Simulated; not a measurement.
## Phonon-limited resistivity of LiSc in the Bh ordering

Question: is the lattice of LiSc in the Bh ordering stable, and if so, what are its coupling constant and resistivity?

Method: DFT PBE, scalar-relativistic, plane waves, PAW, in the first sound run; inputs show where later runs differ.

The structure was built from a prototype and need not be the compound's stable phase.

### Step 1. Set-up

Symmetry: P-6m2, No. 187, hexagonal system. The conventional cell has a = 3.199 Å, b = 3.199 Å, c = 5.223 Å, α = 90.00°, β = 90.00°, γ = 120.00°. Nearest to Li lie 6 Li at 3.20 Å and 6 Sc at 3.20 Å. Sc has 6 Sc at 3.20 Å and 6 Li at 3.20 Å nearest. Farther neighbours are not listed.

### Step 2. Relaxing cell and atoms

The structure is brought to rest under this functional.

Contents of input.yaml:

```yaml
crystal:
  lattice:
    - [3.19871, 0.0, 0.0]
    - [-1.59935, 2.77016, 0.0]
    - [0.0, 0.0, 5.22349]
  atoms:
    - { symbol: Li, position: [0.33333333, 0.66666667, 0.25] }
    - { symbol: Sc, position: [0.66666667, 0.33333333, 0.75] }
kpoints:
  mp_grid: { grid: [12, 12, 6] }
hamiltonian:
  xc: pbe
scf:
  occupations: { method: gaussian, width: 0.1 }
output:
  forces: true
  stress: true
  eigenvalues: true
relax:
  adjacent_minimum: "off"
  f_tol: 0.005
  max_steps: 80
  cell: { stress_tol: 0.05 }
```

Run with:

```bash
$ dft run input.yaml --threads 4 --pin off --max-ram 8192MiB --backend cpu --events-out ev --progress --plain --runs-dir out
```

Numbers of over 12 decimals in the logs are rounded to 6 here.

Output:

```text
Engine: dft, x86_64-unknown-linux-gnu
Pseudopotentials: kind: paw
Pseudopotential: Li, paw, valence charge 3, recommended cutoff 420 eV (normal), Li.paw
Pseudopotential: Sc, paw, valence charge 11, recommended cutoff 420 eV (normal), Sc.paw
Functional definition: PBE
  parameter kappa = 0.804
  parameter beta = 0.066725
  exchange = pbe_x(kappa = kappa, mu = beta*pi^2/3)
  correlation = pbe_c(beta = beta)
Crystal: 2 atoms, lattice volume = 46.285 Å³
Basis set: ecut = 420 eV, 917 PW (Γ), exchange–correlation on 48×48×72 points (8 copies of the dense FFT grid, shifted against one another)
Bands: 11, of which v1, the nominal top of the filled ones, is band 7 counted from 1 (6 counted from 0)
Symmetry: 12 space group operations
Space group: P-6m2 (ITA 187), of the structure as read, at distance tolerance 3.6e-5 Å
k-points: 76 of 864 (time reversal used)
Non-local potential: Li, projectors of the file, l = 0: 3, l = 1: 2, l = 2: 1
Non-local potential: Sc, projectors of the file, l = 0: 3, l = 1: 2, l = 2: 3, l = 3: 1
PAW form: soft (Blöchl's): semilocal exchange-correlation on the pseudo side does not see the compensation charge
PAW one-centre angular grid: Li, 110 points (default); XC on 64 Gauss nodes
PAW one-centre angular grid: Sc, 590 points (default); XC on 64 Gauss nodes
Initial density: superposition of atomic densities (neutral atoms: chi_scale 0, normalization atom), corrected by the library's trained network
Initial wavefunctions: pseudopotential atomic-orbital guess
Functional: x = pbe(κ = 0.804, μ = 0.219515), c = pbe(β = 0.066725)
SCF iter   1: F=—  HF=-2340.082891 eV  |F-HF|=—  |Δ(HF+E_count)|=         —  Δρ=4.26e-3  dr2=1.92e-2  ethr=1.77e-3  ⟨swp⟩=4.0  Hψ=4213  notcnv=0
preconditioner: auto → none  [metal: Δε(μ)=0.008 eV  Ē_g=2.881 eV  σ=0.100 eV  W_gap=0.04  n_scr=2 (ndim 8)  ℏωp=10.9 eV  f_vac=0.000  D(μ)=2.81/eV (n_scr^D=34)  sad-step TF]
SCF iter   2: F=—  HF=-2340.080496 eV  |F-HF|=—  |Δ(HF+E_count)|=   2.39e-3  Δρ=2.56e-3  dr2=9.23e-3  ethr=1.37e-4  ⟨swp⟩=1.0  Hψ=1444  notcnv=0
SCF iter   3: F=—  HF=-2340.079152 eV  |F-HF|=—  |Δ(HF+E_count)|=   1.34e-3  Δρ=5.54e-4  dr2=6.16e-4  ethr=6.60e-5  ⟨swp⟩=2.0  Hψ=993  notcnv=0
SCF iter   4: F=—  HF=-2340.079038 eV  |F-HF|=—  |Δ(HF+E_count)|=   1.14e-4  Δρ=8.38e-5  dr2=3.58e-6  ethr=4.40e-6  ⟨swp⟩=1.8  Hψ=932  notcnv=0
SCF iter   5: F=—  HF=-2340.079023 eV  |F-HF|=—  |Δ(HF+E_count)|=   1.49e-5  Δρ=1.45e-5  dr2=1.46e-7  ethr=2.55e-8  ⟨swp⟩=2.0  Hψ=971  notcnv=0
SCF iter   6: F=-2340.079023 eV  HF=-2340.079023 eV  |F-HF|=4.80e-10  |Δ(HF+E_count)|=   3.33e-9  Δρ=1.48e-6  dr2=6.51e-10  ethr=7.14e-10  ⟨swp⟩=4.1  Hψ=3074  notcnv=0
SCF 1 converged in 6 iterations: F = -2340.079023 eV  dr2 = 6.51e-10
  greatest PAW one-centre occupation: 1.000 electrons in one spin orbital (limit 2), on the Li atom at site 0 (counted from 0), in its partial waves of l = 0
relax step   1: F+E_penalty+E_count = -2340.07902307 eV  Δ(F+E_penalty+E_count) = +0.000e0 eV  max|allowed force component| = 1.012e-17 eV/Å  Δτ_max = 0.0000 Å  P = -0.666 GPa  Ω = 46.285 Å³  (6 SCF iters, dr2 threshold 1.00e-7 eV, accepted)
Crystal: 2 atoms, lattice volume = 45.365 Å³
Basis set: ecut = 420 eV, 881 PW (Γ), exchange–correlation on 48×48×72 points (8 copies of the dense FFT grid, shifted against one another)
Initial density: handed on by an earlier stage of this run
Initial wavefunctions: those handed on with the density
iter 1 solved again at ethr=3.22e-6 eV; its pass at ethr=3.10e-3 eV (dr2=4.50e-4 eV) is discarded
SCF iter   1: F=—  HF=-2340.084392 eV  |F-HF|=—  |Δ(HF+E_count)|=         —  Δρ=8.23e-4  dr2=5.49e-4  ethr=3.22e-6  ⟨swp⟩=1.5  Hψ=5458  notcnv=0
preconditioner: auto → none  [metal: Δε(μ)=0.010 eV  Ē_g=2.925 eV  σ=0.100 eV  W_gap=0.06  n_scr=2 (ndim 8)  ℏωp=11.0 eV  f_vac=0.000  D(μ)=2.77/eV (n_scr^D=34)]
SCF iter   2: F=—  HF=-2340.084328 eV  |F-HF|=—  |Δ(HF+E_count)|=   6.46e-5  Δρ=3.76e-4  dr2=6.21e-5  ethr=3.22e-6  ⟨swp⟩=1.9  Hψ=959  notcnv=0
SCF iter   3: F=—  HF=-2340.084315 eV  |F-HF|=—  |Δ(HF+E_count)|=   1.31e-5  Δρ=1.32e-4  dr2=1.00e-5  ethr=4.43e-7  ⟨swp⟩=1.1  Hψ=845  notcnv=0
iter 4 did not close the SCF: its close was put off for the readings that it lacked (scf_convergence_deferred on its scf_iter line)
SCF iter   4: F=-2340.084315 eV  HF=-2340.084315 eV  |F-HF|=4.99e-8  |Δ(HF+E_count)|=   3.58e-7  Δρ=2.26e-5  dr2=1.73e-7  ethr=7.15e-8  ⟨swp⟩=1.9  Hψ=941  notcnv=0
iter 5 did not close the SCF: its close was put off for the readings that it lacked (scf_convergence_deferred on its scf_iter line)
SCF iter   5: F=-2340.084315 eV  HF=-2340.084315 eV  |F-HF|=4.39e-10  |Δ(HF+E_count)|=   7.19e-8  Δρ=1.23e-6  dr2=8.19e-10  ethr=1.24e-9  ⟨swp⟩=2.2  Hψ=1036  notcnv=0
SCF iter   6: F=-2340.084315 eV  HF=-2340.084315 eV  |F-HF|=4.55e-12  |Δ(HF+E_count)|=  6.23e-11  Δρ=2.12e-7  dr2=1.21e-11  ethr=5.85e-12  ⟨swp⟩=1.2  Hψ=2457  notcnv=0
SCF 2 converged in 6 iterations: F = -2340.084315 eV  dr2 = 1.21e-11
relax step   2: F+E_penalty+E_count = -2340.08431520 eV  Δ(F+E_penalty+E_count) = -5.292e-3 eV  max|allowed force component| = 5.493e-18 eV/Å  Δτ_max = 0.0000 Å  P = -0.013 GPa  Ω = 45.365 Å³  energy of the carried Pulay correction = +7.499e-5 eV  (6 SCF iters, dr2 threshold 2.00e-7 eV, accepted)
Crystal: 2 atoms, lattice volume = 45.234 Å³
iter 1 solved again at ethr=4.51e-6 eV; its pass at ethr=3.10e-3 eV (dr2=6.31e-4 eV) is discarded
SCF iter   1: F=—  HF=-2340.085716 eV  |F-HF|=—  |Δ(HF+E_count)|=         —  Δρ=8.00e-4  dr2=7.67e-4  ethr=4.51e-6  ⟨swp⟩=2.0  Hψ=5631  notcnv=0
preconditioner: auto → none  [metal: Δε(μ)=0.029 eV  Ē_g=2.946 eV  σ=0.100 eV  W_gap=0.16  n_scr=2 (ndim 8)  ℏωp=11.0 eV  f_vac=0.000  D(μ)=2.44/eV (n_scr^D=22)]
SCF iter   2: F=—  HF=-2340.085606 eV  |F-HF|=—  |Δ(HF+E_count)|=   1.09e-4  Δρ=3.14e-4  dr2=6.09e-5  ethr=4.51e-6  ⟨swp⟩=2.0  Hψ=985  notcnv=0
SCF iter   3: F=—  HF=-2340.085604 eV  |F-HF|=—  |Δ(HF+E_count)|=   2.12e-6  Δρ=1.37e-4  dr2=8.00e-6  ethr=4.35e-7  ⟨swp⟩=1.9  Hψ=949  notcnv=0
SCF iter   4: F=—  HF=-2340.085605 eV  |F-HF|=—  |Δ(HF+E_count)|=   1.11e-6  Δρ=6.26e-5  dr2=1.60e-6  ethr=5.72e-8  ⟨swp⟩=1.0  Hψ=839  notcnv=0
iter 5 did not close the SCF: its close was put off for the readings that it lacked (scf_convergence_deferred on its scf_iter line)
SCF iter   5: F=-2340.085606 eV  HF=-2340.085606 eV  |F-HF|=7.95e-10  |Δ(HF+E_count)|=   2.21e-7  Δρ=1.32e-5  dr2=7.80e-8  ethr=1.14e-8  ⟨swp⟩=1.2  Hψ=859  notcnv=0
SCF iter   6: F=-2340.085606 eV  HF=-2340.085606 eV  |F-HF|=3.40e-10  |Δ(HF+E_count)|=   1.02e-8  Δρ=1.53e-6  dr2=1.36e-9  ethr=5.57e-10  ⟨swp⟩=2.0  Hψ=2517  notcnv=0
SCF 3 converged in 6 iterations: F = -2340.085606 eV  dr2 = 1.36e-9
relax step   3: F+E_penalty+E_count = -2340.08560572 eV  Δ(F+E_penalty+E_count) = -1.291e-3 eV  max|allowed force component| = 5.638e-18 eV/Å  Δτ_max = 0.0000 Å  P = +0.157 GPa  Ω = 45.234 Å³  energy of the carried Pulay correction = +8.124e-5 eV  (6 SCF iters, dr2 threshold 2.00e-7 eV, accepted)
[...]
relax step   4: F+E_penalty+E_count = -2340.08570123 eV  Δ(F+E_penalty+E_count) = -9.551e-5 eV  max|allowed force component| = 1.156e-17 eV/Å  Δτ_max = 0.0000 Å  P = +0.022 GPa  Ω = 45.437 Å³  energy of the carried Pulay correction = +6.311e-5 eV  (6 SCF iters, dr2 threshold 6.30e-8 eV, accepted)
Initial wavefunctions: pseudopotential atomic-orbital guess (no wavefunctions were taken with the density)
iter 1 solved again at ethr=5.98e-8 eV; its pass at ethr=3.10e-3 eV (dr2=8.37e-6 eV) is discarded
SCF iter   1: F=—  HF=-2340.085631 eV  |F-HF|=—  |Δ(HF+E_count)|=         —  Δρ=3.50e-5  dr2=5.55e-8  ethr=5.98e-8  ⟨swp⟩=2.4  Hψ=6070  notcnv=0
preconditioner: auto → none  [metal: Δε(μ)=0.031 eV  Ē_g=2.942 eV  σ=0.100 eV  W_gap=0.18  n_scr=2 (ndim 8)  ℏωp=11.0 eV  f_vac=0.000  D(μ)=2.42/eV (n_scr^D=22)]
SCF iter   2: F=—  HF=-2340.085636 eV  |F-HF|=—  |Δ(HF+E_count)|=   5.34e-6  Δρ=1.70e-5  dr2=1.21e-8  ethr=3.97e-10  ⟨swp⟩=2.0  Hψ=1312  notcnv=0
SCF iter   3: F=—  HF=-2340.085636 eV  |F-HF|=—  |Δ(HF+E_count)|=   2.22e-7  Δρ=1.71e-6  dr2=2.60e-10  ethr=8.64e-11  ⟨swp⟩=2.6  Hψ=1410  notcnv=0
iter 4 did not close the SCF: its close was put off for the readings that it lacked (scf_convergence_deferred on its scf_iter line)
SCF iter   4: F=-2340.085636 eV  HF=-2340.085636 eV  |F-HF|=3.73e-11  |Δ(HF+E_count)|=   2.06e-9  Δρ=2.76e-7  dr2=1.36e-11  ethr=1.86e-12  ⟨swp⟩=2.6  Hψ=1384  notcnv=0
iter 5 did not close the SCF: its close was put off for the readings that it lacked (scf_convergence_deferred on its scf_iter line)
SCF iter   5: F=-2340.085636 eV  HF=-2340.085636 eV  |F-HF|=5.91e-12  |Δ(HF+E_count)|=  4.00e-11  Δρ=6.90e-8  dr2=7.87e-12  ethr=1.00e-12  ⟨swp⟩=1.0  Hψ=836  notcnv=0
SCF iter   6: F=-2340.085636 eV  HF=-2340.085636 eV  |F-HF|=0.00e0  |Δ(HF+E_count)|=  4.55e-13  Δρ=1.42e-8  dr2=6.37e-14  ethr=1.00e-12  ⟨swp⟩=2.9  Hψ=2664  notcnv=0
SCF 5 converged in 6 iterations: F = -2340.085636 eV  dr2 = 6.37e-14
relax step   5: F+E_penalty+E_count = -2340.08563609 eV  Δ(F+E_penalty+E_count) = +6.514e-5 eV  max|allowed force component| = 1.171e-17 eV/Å  Δτ_max = 0.0000 Å  P = +0.022 GPa  Ω = 45.437 Å³  stress off target by 2.53e-2 GPa  SCF on the basis re-selected at this cell (its energy is not comparable with the rows above)  (6 SCF iters)
basis re-selected at this cell: Δ(F+E_penalty+E_count) = +6.514e-5 eV, ΔP = -0.000 GPa vs the last step (what re-selecting the basis moved, of the pressure what is left beyond the Pulay correction that the steps carried, after the strain that the cell walked since its last selection, with what the two solves' SCF thresholds leave and, on support functions, any second-order correction that the steps lacked; it is no m [...]
SCF converged after 6 iterations
Free energy (F): -2340.085636 eV
Harris-Foulkes:  -2340.085636 eV  (|F-HF|=0.00e0)
Internal energy: -2340.073554 eV  (E = F + TS)
E sigma→0 (E₀):  -2340.079595 eV
Entropy (-TS):   -0.012082 eV (-6.041 meV/atom)
Fermi energy:    5.417867 eV
--- Per-component energies (eV) ---
  E_band       = -290.021531
  E_kinetic    = 281.420981
  E_local      = -1206.797156  (includes V_loc(G=0)·N_el)
  E_nonlocal   = 50.872878
  E_hartree    = 427.466054
  E_xc         = -113.847972
  E_vxc        = -141.369310  (∫ρ·V_xc dr)
  E_paw        = -976.749873  (= ΣΔE_a)
  E_vpaw       = -129.081060  (= ΣTr[D̂ρ^β])
  E_aug_tail   = 0.000027  (compensation charges beyond the density's cutoff)
  E_ewald      = -802.438491
  E_smearing   = -0.012082  (= −TS)
  E_closure    = -0.000000  (closes the sum)
  Σ components = -2340.085636   (vs F -2340.085636, Δ=0.00e0)
--- Forces (eV/Å), atoms counted from 1 ---
  atom   1  Li    -0.00000000    -0.00000000     0.00000000
  atom   2  Sc    -0.00000000     0.00000000     0.00000000
  max |Σ_I F_I| component: 2.31e-17 eV/Å
--- Stress (GPa, compression-positive) ---
        0.020483      -0.000000       0.000000
       -0.000000       0.020483       0.000000
        0.000000       0.000000       0.025336
  P = ⅓ Tr σ = 0.0221 GPa (0.221 kbar)
--- Band table (eV; the first three rows and the last of 76) ---
  k-point 0: bands = [... 3 lower, -22.6442, -22.6442, 0.9122, 4.6120, 5.3315, 7.0103, 7.0103, 8.4909]
  k-point 1: bands = [... 3 lower, -22.6442, -22.6442, 1.0179, 4.1200, 5.6052, 7.0123, 7.0123, 8.4847]
  k-point 2: bands = [... 3 lower, -22.6442, -22.6442, 1.2868, 3.4061, 5.8408, 7.0163, 7.0163, 8.4722]
  k-point 75: bands = [... 3 lower, -22.9421, -22.8156, 5.4816, 5.6184, 5.7405, 6.0391, 7.5709, 7.8477]
--- Relaxed structure (4 steps of the walk, 4 accepted, 1 SCFs on fresh bases) ---
  F+E_penalty+E_count = -2340.08563609 eV   max|allowed force component| = 1.171e-17 eV/Å   (the final SCF, on the basis selected at the relaxed cell)
  cell:  # Å, volume = 45.4372 Å³
    - [3.141943, -2.8355230434491943e-6, 0.0]
    - [-1.570969, 2.721004, 0.0]
    - [0.0, 0.0, 5.314771]
  atoms:
    - { symbol: Li, position: [0.333333, 0.666667, 0.25] }
    - { symbol: Sc, position: [0.666667, 0.333333, 0.750000] }
```

The job ended after 3.8 s (4 threads of Intel Xeon Platinum 8488C (Sapphire Rapids), shared host; peak memory 0.46 GiB).

The steps of the relaxation:

```
step  energy less that of the first step (eV)  largest force component (eV/Å)  pressure (GPa)  volume (Å³)
   1                                   0.0000                          0.0000           -0.67        46.29
   2                                  -0.0053                          0.0000           -0.01        45.37
   3                                  -0.0066                          0.0000            0.16        45.23
   4                                  -0.0067                          0.0000            0.02        45.44
  5*                                  -0.0066                          0.0000            0.02        45.44
```

Relaxation steps marked * repeat the geometry before them on a plane-wave basis chosen anew for their cell, so energy and pressure can jump there.

The run keeps the 12 symmetry operations that it works with, so distortions that break them were not tested.

```
conventional cell, symmetrised  before  after  change
                         a (Å)   3.199  3.142  -1.8 %
                         b (Å)   3.199  3.142  -1.8 %
                         c (Å)   5.223  5.315  +1.7 %
              volume (Å³/atom)   23.14  22.72  -1.8 %
```

Final coordinates:

```
Li Sc
1.0
     3.14194    0.00000    0.00000
    -1.57097    2.72100    0.00000
     0.00000    0.00000    5.31477
Li Sc
1 1
Direct
  0.33333 0.66667 0.25000
  0.66667 0.33333 0.75000
```

This step gave:

| Quantity | Value |
| --- | --- |
| pressure | 0.02210 GPa |
| volume per atom | 22.72 Å³ |
| metallic on mesh | yes |
| gap on the k-mesh | 0 eV |

The largest force is now zero by symmetry and the largest stress component 0.025 GPa.

### Step 3. Relaxing tightly for phonons

No force is left; the cell is relaxed once more with another smearing and tight thresholds.

input.yaml, the sections that differ from step 2:

```yaml
crystal:
  lattice:
    - [3.1419433416, -2.8355e-06, 0.0]
    - [-1.5709692151, 2.7210041688, 0.0]
    - [0.0, 0.0, 5.3147706681]
  atoms:
    - { symbol: Li, position: [0.3333333333, 0.6666666667, 0.25] }
    - { symbol: Sc, position: [0.6666666667, 0.3333333333, 0.75] }
scf:
  occupations: { method: methfessel_paxton, width: 0.2 }
relax:
  adjacent_minimum: "off"
  f_tol: 0.001
  max_steps: 60
  cell: { stress_tol: 0.01 }
# kpoints, hamiltonian, output: as in step 2
```

Output:

```text
[the first part of the log is left out]
  E_hartree    = 426.819262
  E_xc         = -113.846819
  E_vxc        = -141.367480  (∫ρ·V_xc dr)
  E_paw        = -976.744228  (= ΣΔE_a)
  E_vpaw       = -129.071449  (= ΣTr[D̂ρ^β])
  E_aug_tail   = 0.000027  (compensation charges beyond the density's cutoff)
  E_ewald      = -803.110240
  E_smearing   = 0.001286  (= −TS)
  E_closure    = -0.000000  (closes the sum)
  Σ components = -2340.078817   (vs F -2340.078817, Δ=0.00e0)
[...]
--- Stress (GPa, compression-positive) ---
        0.000946       0.000000      -0.000000
        0.000000       0.000946       0.000000
       -0.000000       0.000000       0.000001
  P = ⅓ Tr σ = 0.0006 GPa (0.006 kbar)
--- Band table (eV; the first three rows and the last of 76) ---
[...]
--- Relaxed structure (3 steps of the walk, 3 accepted, 1 SCFs on fresh bases) ---
[...]
cell:  # Å, volume = 45.4215 Å³
    - [3.144647, -2.837989048773205e-6, 0.0]
    - [-1.572321, 2.723346, 0.0]
    - [0.0, 0.0, 5.303799]
  atoms:
    - { symbol: Li, position: [0.333333, 0.666667, 0.25] }
    - { symbol: Sc, position: [0.666667, 0.333333, 0.750000] }
```

Elapsed: 2.9 s, on 4 threads; peak memory 0.47 GiB.

Step by step:

```
step  energy less that of the first step (eV)  largest force component (eV/Å)  pressure (GPa)  volume (Å³)
   1                                   0.0000                          0.0000            0.00        45.44
   2                                   0.0000                          0.0000            0.00        45.43
   3                                   0.0000                          0.0000            0.00        45.42
   4                                   0.0000                          0.0000            0.00        45.42
```

The log counts 1 steps on a newly chosen plane-wave basis, not all of them marked here; energy and pressure can jump at such steps.

```
conventional cell, symmetrised  before  after  change
                         a (Å)   3.142  3.145  +0.1 %
                         b (Å)   3.142  3.145  +0.1 %
                         c (Å)   5.315  5.304  -0.2 %
              volume (Å³/atom)   22.72  22.71  -0.0 %
```

The relaxed structure:

```
Li Sc
1.0
     3.14465    0.00000    0.00000
    -1.57232    2.72335    0.00000
     0.00000    0.00000    5.30380
Li Sc
1 1
Direct
  0.33333 0.66667 0.25000
  0.66667 0.33333 0.75000
```

Numbers from this step:

```
pressure        : 6.31e-4 GPa
volume per atom : 22.71 Å³
```

The largest force is now zero by symmetry and the largest stress component 9.5e-4 GPa, small enough for phonons.

(Continued in part 2 of 5.)

[Logs are printed without paths, hosts, clocks, repeated set-up lines and the standing remarks that a program may print on its own settings, such as how far it seeks lower states.]

[Hosts, paths, dates, database ids (printed as entryN), source tags and the programs' standing remarks are cut or masked in the printed files.]
